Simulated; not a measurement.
Computed results, one entry a study.

### Si(111) with SH on 25 % of the top atoms and H on the rest: bands and core levels

The cell holds 33 atoms: 8 H, 1 S and 24 Si. Its edges and angles: a = 7.679 Å, b = 7.679 Å, c = 24.924 Å, α = 90.0°, β = 90.0°, γ = 60.0°. It derives from Si. How the cell was made: terminated face; group: SH; share of top atoms: 0.25; rest: H; oxygen in back bonds: 0; lower face: H. Regions: ad, 5 atoms (1 S and 4 H); L1, 4 atoms (4 Si); L2, 4 atoms (4 Si); L3, 4 atoms (4 Si); mid, 4 atoms (4 Si); rest, 12 atoms (8 Si and 4 H). Vacuum lies along c.

| Item | Value |
| --- | --- |
| method | DFT, PBE, plane-wave PAW, default files, scalar-relativistic |
| program | unnamed code |
| settings of one run | cutoff 420 eV, 3×3×1 k-mesh, Fermi-Dirac occupations, smearing width 0.02 eV, photon energies (21.2, 150, 1486.7, 5950, 8047.8) eV, gaussian fwhm 0.1 eV, lorentzian fwhm at zero 0.05 eV, sample temperature 300 K, light linear, emission gaussian fwhm 0.5 eV, emission angle 30 deg from the normal, DOS method Gaussian, spectral half width 0.2 eV, supercell matrix ([2, 0, 0], [0, 2, 0], [0, 0, 1]), paw, dipole on, PAW set soft 2 |
| cost | 2 runs, 12 min in all on 4 threads of Arm Neoverse V1, shared host (the runs of this entry) |
| notes | The program’s warnings: xc potential rough in thin density. The affinity uses the Kohn–Sham gap, which is too small, so the true affinity is lower and the true ionisation potential usually higher. |
| ionisation potential | 4.93 eV (upper face; lower face 4.67 eV) |
| electron affinity (Kohn–Sham) | 3.82 eV (slab's lowest empty level against the upper vacuum) |
| Si core shifts among the listed atoms, from the last listed one | -0.00 to +0.52 eV |

The valence top of Si(111) with SH on 25 % of the top atoms and H on the rest lies 4.93 eV (upper face; lower face 4.67 eV) below the vacuum and the lowest empty level 3.82 eV below the vacuum of the upper face. Only the strongest levels a point were stored, too few to count surface states.

[Hosts, paths, dates, database ids (printed as entryN), source tags and the programs' standing remarks are cut or masked in the printed files.]

[Maps of the electrostatic potential energy from the program leave out the sawtooth potential of an applied field or a dipole correction, so their vacuum need not be flat; work functions include it.]
